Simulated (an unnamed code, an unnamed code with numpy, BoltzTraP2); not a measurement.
# What limits the mobility in TiO2 (invented, CdI2 type)

Aim: how strongly do carriers in TiO2 (invented, CdI2 type) couple to the lattice, and what mobility can be expected? The cell was relaxed beforehand at this level; its volume lies 2.1 % under that of the starting entry.

Program: the unnamed code. Level of theory: DFT PBE+D4, scalar-relativistic, plane waves, PAW. Results are calculated unless marked as measured.

**1. The starting structure**

The structure is trigonal, space group P-3m1 (No. 164). Conventional cell: a = 2.977 Å, b = 2.977 Å, c = 4.637 Å, α = 90.00°, β = 90.00°, γ = 120.00°. Nearest to Ti lie 6 O at 1.97 Å. Nearest to O lie 3 Ti at 1.97 Å. Farther neighbours and most contacts between anions are not listed.

**2. Tighter thresholds**

The runs that follow take small differences, which need a base closer to rest than an ordinary relaxation gives.

File input.yaml:

```yaml
crystal:
  lattice:
    - [2.9769988087, 0.0, 0.0]
    - [-1.4884994044, 2.5781565954, 0.0]
    - [0.0, 0.0, 4.6366650279]
  atoms:
    - { symbol: Ti, position: [0.0, 0.0, 0.0] }
    - { symbol: O, position: [0.3333333333, 0.6666666667, 0.2076903963] }
    - { symbol: O, position: [0.6666666667, 0.3333333333, 0.7923096037] }
kpoints:
  mp_grid: { grid: [9, 9, 6] }
hamiltonian:
  xc: pbe
  dispersion: d4
scf:
  occupations: { method: fixed }
output:
  forces: true
  stress: true
  eigenvalues: true
relax:
  adjacent_minimum: "off"
  f_tol: 0.001
  max_steps: 60
  cell: { stress_tol: 0.01 }
```

Started as:

```sh
$ dft run input.yaml --threads 2 --pin off --max-ram 5120MiB --backend cpu --events-out ev --progress --plain --runs-dir out
```

Numbers of over 12 decimals in the logs are rounded to 6 here.

The log of the run:

```text
Engine: dft, x86_64-unknown-linux-gnu
Pseudopotentials: kind: paw
Pseudopotential: Ti, paw, valence charge 12, recommended cutoff 420 eV (normal), Ti.paw
Pseudopotential: O, paw, valence charge 6, recommended cutoff 420 eV (normal), O.paw
Functional definition: PBE
  parameter kappa = 0.804
  parameter beta = 0.066725
  exchange = pbe_x(kappa = kappa, mu = beta*pi^2/3)
[...]
F+E_penalty+E_count = -3638.80330100 eV   max|allowed force component| = 6.296e-5 eV/Å   (the final SCF, on the basis selected at the relaxed cell)
  cell:  # Å, volume = 35.5672 Å³
    - [2.977053, 2.8868018124525966e-11, 0]
    - [-1.488527, 2.578204, 0]
    - [0, 0, 4.633893]
  atoms:
    - { symbol: Ti, position: [0, 0, 0] }
    - { symbol: O, position: [0.333333, 0.666667, 0.207822] }
    - { symbol: O, position: [0.666667, 0.333333, 0.792178] }
[key lines of the parts left out:]
SCF converged after 6 iterations
Free energy (F): -3638.803301 eV
Fermi energy:    6.593604 eV
P = ⅓ Tr σ = 0.0020 GPa (0.020 kbar)
```

Run time: 4.3 s. Hardware: 2 threads of Intel Xeon 6975P-C (Granite Rapids), shared host; peak memory 0.4 GiB; 8.2 s of CPU time.

Little changed from the start: no atom moved by 0.005 Å and no cell edge by 0.1 %.

This step gave:

```yaml
free_energy: -3638.8033 eV
pressure: 0.002003 GPa
energy_per_atom: -1212.9344 eV
volume_per_atom: 11.86 Å³
vbm_k: 0.1111, 0.1111, 0
cbm_k: 0, 0, -0.5
gap_on_the_ground_state_mesh: 2.542 eV
direct_gap_on_the_ground_state_mesh: 2.736 eV
```

**3. Effective masses**

The curvature is taken from levels at small steps around each extremum, in 13 directions and at two step lengths.

File input.yaml:

```yaml
crystal:
  lattice:
    - [2.9770532342, 0.0, 0.0]
    - [-1.4885266171, 2.5782037292, 0.0]
    - [0.0, 0.0, 4.6338928988]
  atoms:
    - { symbol: Ti, position: [0.0, 0.0, 0.0] }
    - { symbol: O, position: [0.3333333333, 0.6666666667, 0.2078223908] }
    - { symbol: O, position: [0.6666666667, 0.3333333333, 0.7921776092] }
kpoints:
  mp_grid: { grid: [9, 9, 6] }
hamiltonian:
  xc: pbe
  dispersion: d4
scf:
  occupations: { method: gaussian, width: 0.01 }
  n_extra_bands: 9
output:
  eigenvalues: true
  eigenstates:
    kpoints:
      - [0.0, 0.0, -0.5]
      - [0.003790502, -0.001895251, -0.5]
      - [0.0, 0.003282671, -0.5]
      - [0.0, 0.0, -0.494099944]
      - [0.00268029, 0.000981054, -0.5]
      - [0.00268029, -0.003661344, -0.5]
      - [0.00268029, -0.001340145, -0.495828031]
      - [0.00268029, -0.001340145, -0.504171969]
      [... 204 more points cut here ...]
checkpoint:
  read: start.run
  write: ck
  compress: false
  write_wavefunctions: false
  write_every: 100000
```

The log of the run:

```text
Warning: checkpoint.read: basis.xc_grid differs: saved 2, current 1 (points along each axis for each point of the dense box; where the key is left out runs that use forces, runs that use the stress, dielectric runs by a finite field, finite-displacement phonons, runs of phonons.displacement_patterns under a GGA or a meta-GGA, phonons by method: dfpt, dielectric runs by the response, runs on support functions, runs on [...]
[...]
--- Band table (eV; the first three rows and the last of 62) ---
  k-point 0: bands = [... 8 lower, 2.7300, 6.2406, 6.2406, 6.4168, 9.1526, 9.1526, 10.8451, 13.3442, ... 5 higher]
  k-point 1: bands = [... 8 lower, 2.7352, 6.1306, 6.2271, 6.2271, 9.1484, 9.1484, 10.8642, 13.3616, ... 5 higher]
  k-point 2: bands = [... 8 lower, 2.8609, 5.5028, 6.2004, 6.2004, 9.1399, 9.1399, 10.8925, 13.3966, ... 5 higher]
  k-point 61: bands = [... 8 lower, 3.7283, 5.0508, 5.0508, 5.1521, 9.4300, 10.4250, 10.4250, 12.8801, ... 5 higher]
[key lines of the parts left out:]
SCF converged after 2 iterations
Free energy (F): -3638.803387 eV
Fermi energy:    7.864616 eV
```

It took 1.9 s on 2 threads; peak memory 0.38 GiB; 3.6 s of CPU time.

Numbers from this step:

```
free energy                     : -3638.8034 eV
energy per atom                 : -1212.9345 eV
gap                             : 2.542 eV
least direct gap at the extrema : 2.949 eV
```

Principal masses from central differences at 0.008 and 0.03 1/Å; none where several bands meet, where no mass tensor could be fitted or where the gap at the point is too small for a parabola. Band extrema:

| band | point | k1 | k2 | k3 | valleys in the zone | degeneracy | E - E_VBM (eV) | direct gap there (eV) | m1 (m_e) | m2 (m_e) | m3 (m_e) | DOS mass of one valley (m_e) | conductivity mass (m_e) | non-parabolicity (1/eV) |
| --- | --- | --- | --- | --- | --- | --- | --- | --- | --- | --- | --- | --- | --- | --- |
| conduction | A | 0 | 0 | -0.5 | 1 | 2 | 2.542 | 2.949 | - | - | - | - | - | - |
| conduction | K | 0.3333 | 0.3333 | 0 | 2 | 1 | 2.687 | 3.811 | 1.57 | 1.57 | 4.79 | 2.27 | 2.02 | - |
| conduction | M | 0 | -0.5 | 0 | 3 | 1 | 2.784 | 3.974 | 1.68 | 2.27 | 40.2 | 5.36 | 2.83 | - |
| valence | Γ-K 0.33 | 0.1098 | 0.1098 | 0 | 6 | 1 | 0 | 3.061 | 1.56 | 1.98 | 6.14 | 2.67 | 2.29 | - |

The refined gap is 2.542 eV, within a few meV of the value on the ground-state mesh.

**4. Deformation potentials**

Levels of different cells share no zero. Differences between bands need none; single edges are taken against the potential at the nuclei and a deep semicore band.

This step: DFT PBE+D4, scalar-relativistic, plane waves, PAW (unnamed code with numpy post-processing).

This step gave:

```yaml
conduction_volume_potential: 0.573 eV, from the deepest semicore band
valence_volume_potential: 2.389 eV, from the deepest semicore band
longitudinal_constants: 361.6, 361.6, 33.1 GPa, along x, y and z of the run's Cartesian frame, ions relaxed
modulus_for_uniform_scaling_voigt: 106.2 GPa
bulk_modulus: 30.3 GPa
volume_deformation_potential_of_the_gap: -1.816 eV, dE_gap/dlnV
pressure_coefficient_of_the_gap: -28.2 meV/GPa
```

Central differences at +-0.005; hydro per unit volume strain; mean over a degenerate set; potential at the nuclei: smooth potential under a Gaussian of 0.2 Å, mean over atoms; neither reference gives absolute potentials. Deformation, by row:

| strain | band | point | kx (Å⁻¹) | ky (Å⁻¹) | kz (Å⁻¹) | dE/d(strain), from the electrostatic potential at the nuclei (eV) | the same from the deepest semicore band (eV) | lowest branch less the mean (eV) | highest branch less the mean (eV) |
| --- | --- | --- | --- | --- | --- | --- | --- | --- | --- |
| hydro | conduction | A | 0 | 0 | -0.678 | -0.878 | 0.573 | 0 | 0 |
| hydro | conduction | K | -1.407 | 0 | 0 | -2.467 | -1.015 | - | - |
| hydro | conduction | M | -1.055 | 0.609 | 0 | 0.484 | 1.935 | - | - |
| hydro | valence | Γ-K 0.33 | -0.463 | 0 | 0 | 0.938 | 2.389 | - | - |
| xx | conduction | A | 0 | 0 | -0.678 | -1.375 | 0.773 | -2.143 | 2.143 |
| xx | conduction | K | -1.407 | 0 | 0 | -4.093 | -1.946 | - | - |
| xx | conduction | M | -1.055 | 0.609 | 0 | 1.274 | 3.421 | - | - |
| xx | conduction | M | 0 | -1.219 | 0 | -0.66 | 1.487 | - | - |
| xx | valence | Γ-K 0.33 | -0.463 | 0 | 0 | 1.976 | 4.124 | - | - |
| xx | valence | Γ-K 0.33 | -0.232 | -0.401 | 0 | 2.023 | 4.17 | - | - |
| zz | conduction | A | 0 | 0 | -0.678 | 0.113 | 0.172 | 0 | 0 |
| zz | conduction | K | -1.407 | 0 | 0 | 0.782 | 0.842 | - | - |
| zz | conduction | M | -1.055 | 0.609 | 0 | 0.191 | 0.251 | - | - |
| zz | valence | Γ-K 0.33 | -0.463 | 0 | 0 | -1.261 | -1.201 | - | - |

One per cent more volume, by uniform scaling, moves the gap of 2.54 eV by -18 meV.

**5. Zone-centre phonons and dielectric response**

Polar scattering is set by the two dielectric constants and the longitudinal optical modes, which linear response at the zone centre gives.

This step: DFT PBE+D4, scalar-relativistic, plane waves, PAW (unnamed code).

input.yaml, the sections that differ from step 3:

```yaml
scf:
  occupations: { method: fixed }
output:
  eigenvalues: true
phonons:
  method: dfpt
  dielectric: true
  rigid_motions: translations
# crystal, kpoints, hamiltonian: as in step 3
# checkpoint: removed
```

The log of the run:

```text
[...]
Crystal: 3 atoms, lattice volume = 35.567 Å³
Basis set: ecut = 420 eV, 687 PW (Γ), exchange–correlation on 40×40×64 points (8 copies of the dense FFT grid, shifted against one another)
Bands: 16, of which v1, the nominal top of the filled ones, is band 12 counted from 1 (11 counted from 0)
Symmetry: 12 space group operations
k-points: 140 of 486 (irreducible under 2 space group operations, time reversal used)
[...]
optical modes at Γ + LO–TO along q̂ = [1.0000, 0.0000, 0.0000]:
      ω (cm⁻¹)  modes    IR ((D/Å)²/amu)
[...]
optical modes at Γ + LO–TO along q̂ = [0.0000, 1.0000, 0.0000]:
      ω (cm⁻¹)  modes    IR ((D/Å)²/amu)
[...]
optical modes at Γ + LO–TO along q̂ = [0.0000, 0.0000, 1.0000]:
      ω (cm⁻¹)  modes    IR ((D/Å)²/amu)
        135.81      2           118.8500
        489.41      2             0.0000
        588.36      1             0.0000
        621.59      1             4.4698
[key lines of the parts left out:]
SCF converged after 9 iterations
Free energy (F): -3638.803301 eV
Fermi energy:    6.593604 eV
```

It took 31 s on 2 threads; peak memory 0.82 GiB; 60 s of CPU time.

This step gave:

* free energy: -3638.8033 eV
* energy per atom: -1212.9344 eV
* VBM k: 0.2222, -0.1111, 0
* point group: -3m

ε∞:

```
7.12 0.00 0.00
0.00 7.12 0.00
0.00 0.00 2.83
```

ε₀ (ions relaxed, fixed cell):

```
200.3   0.0   0.0
  0.0 200.3   0.0
  0.0   0.0   3.7
```

Born charge (rows field, columns displacement) (e), principal values of the symmetric part by kind of site:

| atom | atoms with these values | low | middle | high | mean |
| --- | --- | --- | --- | --- | --- |
| Ti1 | 1 | 1.93 | 7.03 | 7.03 | 5.33 |
| O2 | 2 | -3.51 | -3.51 | -0.96 | -2.66 |

In full for O2:

```
-3.51  0.00  0.00
 0.00 -3.51  0.00
 0.00  0.00 -0.96
```

Transverse modes. Lines of the infrared spectrum (strongest = 100):

| position (cm⁻¹) | label | IR intensity ((D/A)^2/amu), degenerate modes summed, relative |
| --- | --- | --- |
| 136 | Eu | 100 |
| 489 | Eg | 0.0 |
| 540 | A2u | 3.8 |
| 588 | A1g | 0.0 |

No LO-TO term; unit eigenvectors of the mass-weighted matrix. The modes at Γ (shares of kinetic energy by element, %):

| mode | frequency (cm⁻¹) | symmetry | Ti % | O % |
| --- | --- | --- | --- | --- |
| 1 | 0.0 | - | 60 | 40 |
| 2 | 0.0 | - | 60 | 40 |
| 3 | 0.0 | - | 60 | 40 |
| 4 | 135.8 | Eu | 40 | 60 |
| 5 | 135.8 | Eu | 40 | 60 |
| 6 | 489.4 | Eg | 0 | 100 |
| 7 | 489.4 | Eg | 0 | 100 |
| 8 | 539.9 | A2u | 40 | 60 |
| 9 | 588.4 | A1g | 0 | 100 |

Displacements in mode 5 (135.8 cm⁻¹), the largest set to 1:
```
Ti1 -0.02  0.67  0.00
O2   0.04 -1.00  0.00
O3   0.04 -1.00  0.00
```

Displacements in mode 9 (588.4 cm⁻¹), the largest set to 1:
```
Ti1  0.00  0.00  0.00
O2   0.00  0.00 -1.00
O3   0.00  0.00  1.00
```

The ions raise the dielectric constant from 5.69 to 135, as means over the axes. At Γ itself the modes leave out the LO-TO term; with it the longitudinal polar modes lie above their transverse partners.

**6. Models fed with these numbers**

The masses and dielectric data now enter closed formulas: Feynman's polaron for polar coupling.

This step: DFT PBE+D4, scalar-relativistic, plane waves, PAW (unnamed code with numpy post-processing).

This step gave:

```yaml
electron_hydrogenic_level: 1.33 meV, effective-mass donor or acceptor, conductivity mass and static constant
electron_bohr_radius: 40.3 Å
hole_hydrogenic_level: 1.72 meV, effective-mass donor or acceptor, conductivity mass and static constant
hole_bohr_radius: 31.1 Å
wannier_exciton_binding: 421, 0.748 meV, with eps_inf and with eps_static
```

Isotropic Froehlich model, one effective LO mode; binding, v, w, mass and radius near 0 K, while the mobility takes v and w at 300 K. Polarons, by row:

| carrier | Froehlich alpha | alpha hw (meV) | Feynman binding energy (meV) | v | w | model mass v²/w² (band masses) | radius (Å) | Hellwarth mobility at 300 K (cm²/Vs) |
| --- | --- | --- | --- | --- | --- | --- | --- | --- |
| electron | 4.23 | 360 | 387 | 3.71 | 2.26 | 2.7 | 3.82 | 3.09 |
| hole | 3.48 | 296 | 314 | 3.49 | 2.41 | 2.09 | 5.25 | 3.61 |

Polar modes alone. The electron mobility, Hellwarth polaron by temperature:

| temperature (K) | electron mobility, Hellwarth polaron (cm²/Vs) |
| --- | --- |
| 100 | 900 |
| 150 | 48.3 |
| 200 | 11.9 |
| 300 | 3.09 |
| 400 | 1.63 |
| 500 | 1.14 |
| 700 | 0.797 |

Polar modes alone. The hole mobility, Hellwarth polaron by temperature:

| temperature (K) | hole mobility, Hellwarth polaron (cm²/Vs) |
| --- | --- |
| 100 | 1060 |
| 150 | 56.1 |
| 200 | 13.8 |
| 300 | 3.61 |
| 400 | 1.92 |
| 500 | 1.34 |
| 700 | 0.923 |

Formulas: α = (e²/4πε₀ħ)(1/ε∞ − 1/ε₀)√(m/2ħω) with the density-of-states mass of one valley; Feynman's variational v and w at temperature (Ōsaka), with Hellwarth's mobility on the conductivity mass; acoustic rate ∝ D² kT g(E)/C; Brooks–Herring impurities; elastic rates added at each energy, and the polar term solved with its in-scattering on Rode's ladder of energies E ± ħω; hydrogenic level 13.6 eV · m/ε₀² on the conductivity mass.

The models took:

| Property | Result |
| --- | --- |
| masses from | DFT PBE+D4, scalar-relativistic, plane waves, PAW  |
| coupling from | DFT PBE+D4, scalar-relativistic, plane waves, PAW  |
| ε∞ | 5.685  |
| ε static | 134.8  |
| LO energy | 85.25 meV, effective (Hellwarth-Biaggio B) |
| longitudinal modulus | 252.1 GPa |
| potential reference | deepest semicore band  |
| electron DOS mass | 3.94 m_e, one valley and band |
| electron conductivity mass | 1.77 m_e |
| electron valleys or bands | 2  |
| hole DOS mass | 2.67 m_e, one valley and band |
| hole conductivity mass | 2.29 m_e |
| hole valleys or bands | 6  |

**7. Summary of results**

```
electron polaron          : α = 4.23, binding 387 meV, Hellwarth mobility (polar modes) 3.09 cm²/Vs at 300 K
hole polaron              : α = 3.48, binding 314 meV, Hellwarth mobility (polar modes) 3.61 cm²/Vs at 300 K
electron hydrogenic level : 1.33 meV, effective-mass donor or acceptor, conductivity mass and static constant
electron bohr radius      : 40.3 Å
hole hydrogenic level     : 1.72 meV, effective-mass donor or acceptor, conductivity mass and static constant
hole bohr radius          : 31.1 Å
Wannier exciton binding   : 421, 0.748 meV, with eps_inf and with eps_static
```

What this shows: Both carriers couple with intermediate strength, and form large polarons of raised mass. No relaxation-time mobility is given for the electron: its polar coupling is too strong for a scattering picture. No relaxation-time mobility is given for the hole: its polar coupling is too strong for a scattering picture. The continuum model cannot tell whether a carrier traps itself on a few atoms, as holes do in many halides and oxides. The pressure coefficient in the table follows from the strain along each axis, since pressure strains this cell unevenly. The masses differ strongly by direction, which one averaged mobility hides. These are closed-form models on parabolic, isotropic bands, good for trends. They leave out intervalley, optical deformation and piezoelectric scattering, so where polar coupling is weak the mobilities can be several times too high, for holes up to ten times. Semilocal functionals usually give gaps that are too small, and light masses that are too light along with them. The structure was built on a prototype and is not known to exist; its stability against other structures was not tested. Heavy hole masses rest on level differences of a few meV, which the changing plane-wave count disturbs at this cutoff; they can be off by a quarter. In the phonons the dispersion term enters with its coefficients frozen at the resting geometry. Below cubic symmetry pressure strains the axes unequally, so the pressure coefficient is built from the potentials along the axes and differs from −a/B.

[Launcher and loader lines and one remark on files are left out of these logs.]

[Logs are printed without paths, hosts, clocks, repeated set-up lines and the standing remarks that a program may print on its own settings, such as how far it seeks lower states.]

[Hosts, paths, dates, database ids (printed as entryN), source tags and the programs' standing remarks are cut or masked in the printed files.]
